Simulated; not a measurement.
Entries from a set of simulations; values are calculated unless marked as measured.

**The perfect V wire along [111], 24 atoms a period**

The cell holds 24 atoms: 24 V. Cell: a = 17.371 Å, b = 17.786 Å, c = 2.515 Å, α = 90.0°, β = 90.0°, γ = 90.0°. Vacuum lies along a and b. The structure's axis is c.

- method: DFT PBE, plane waves, PAW; relaxation of a wire's period; PAW set soft_1 (and 1 further level or step)
- program: unnamed code
- settings of one run: cutoff 420 eV, 1×1×31 k-mesh, Fermi-Dirac occupations, smearing width 0.05 eV, PAW set soft 1
- cost: 2 runs, 26 min in all on 4 threads of Arm Neoverse N1, shared host (the runs of this entry)
- notes: This run has no spin polarisation, although V can carry a moment. Values taken over the cell’s volume include its vacuum.
- cell length, PBE: 2.515 Å
- ballistic conductance by band crossings, a lower bound, PBE: 17 G₀

Under PBE the cell's length is 2.51 Å, and the bands cross the Fermi level 17 times between Γ and Z, which gives a perfect wire at least 17 G₀ (opposite crossings within one step of the path cancel in such a count). No spin was allowed, though thin wires with open d shells can turn magnetic.

[Hosts, paths, dates, database ids (printed as entryN), source tags and the programs' standing remarks are cut or masked in the printed files.]
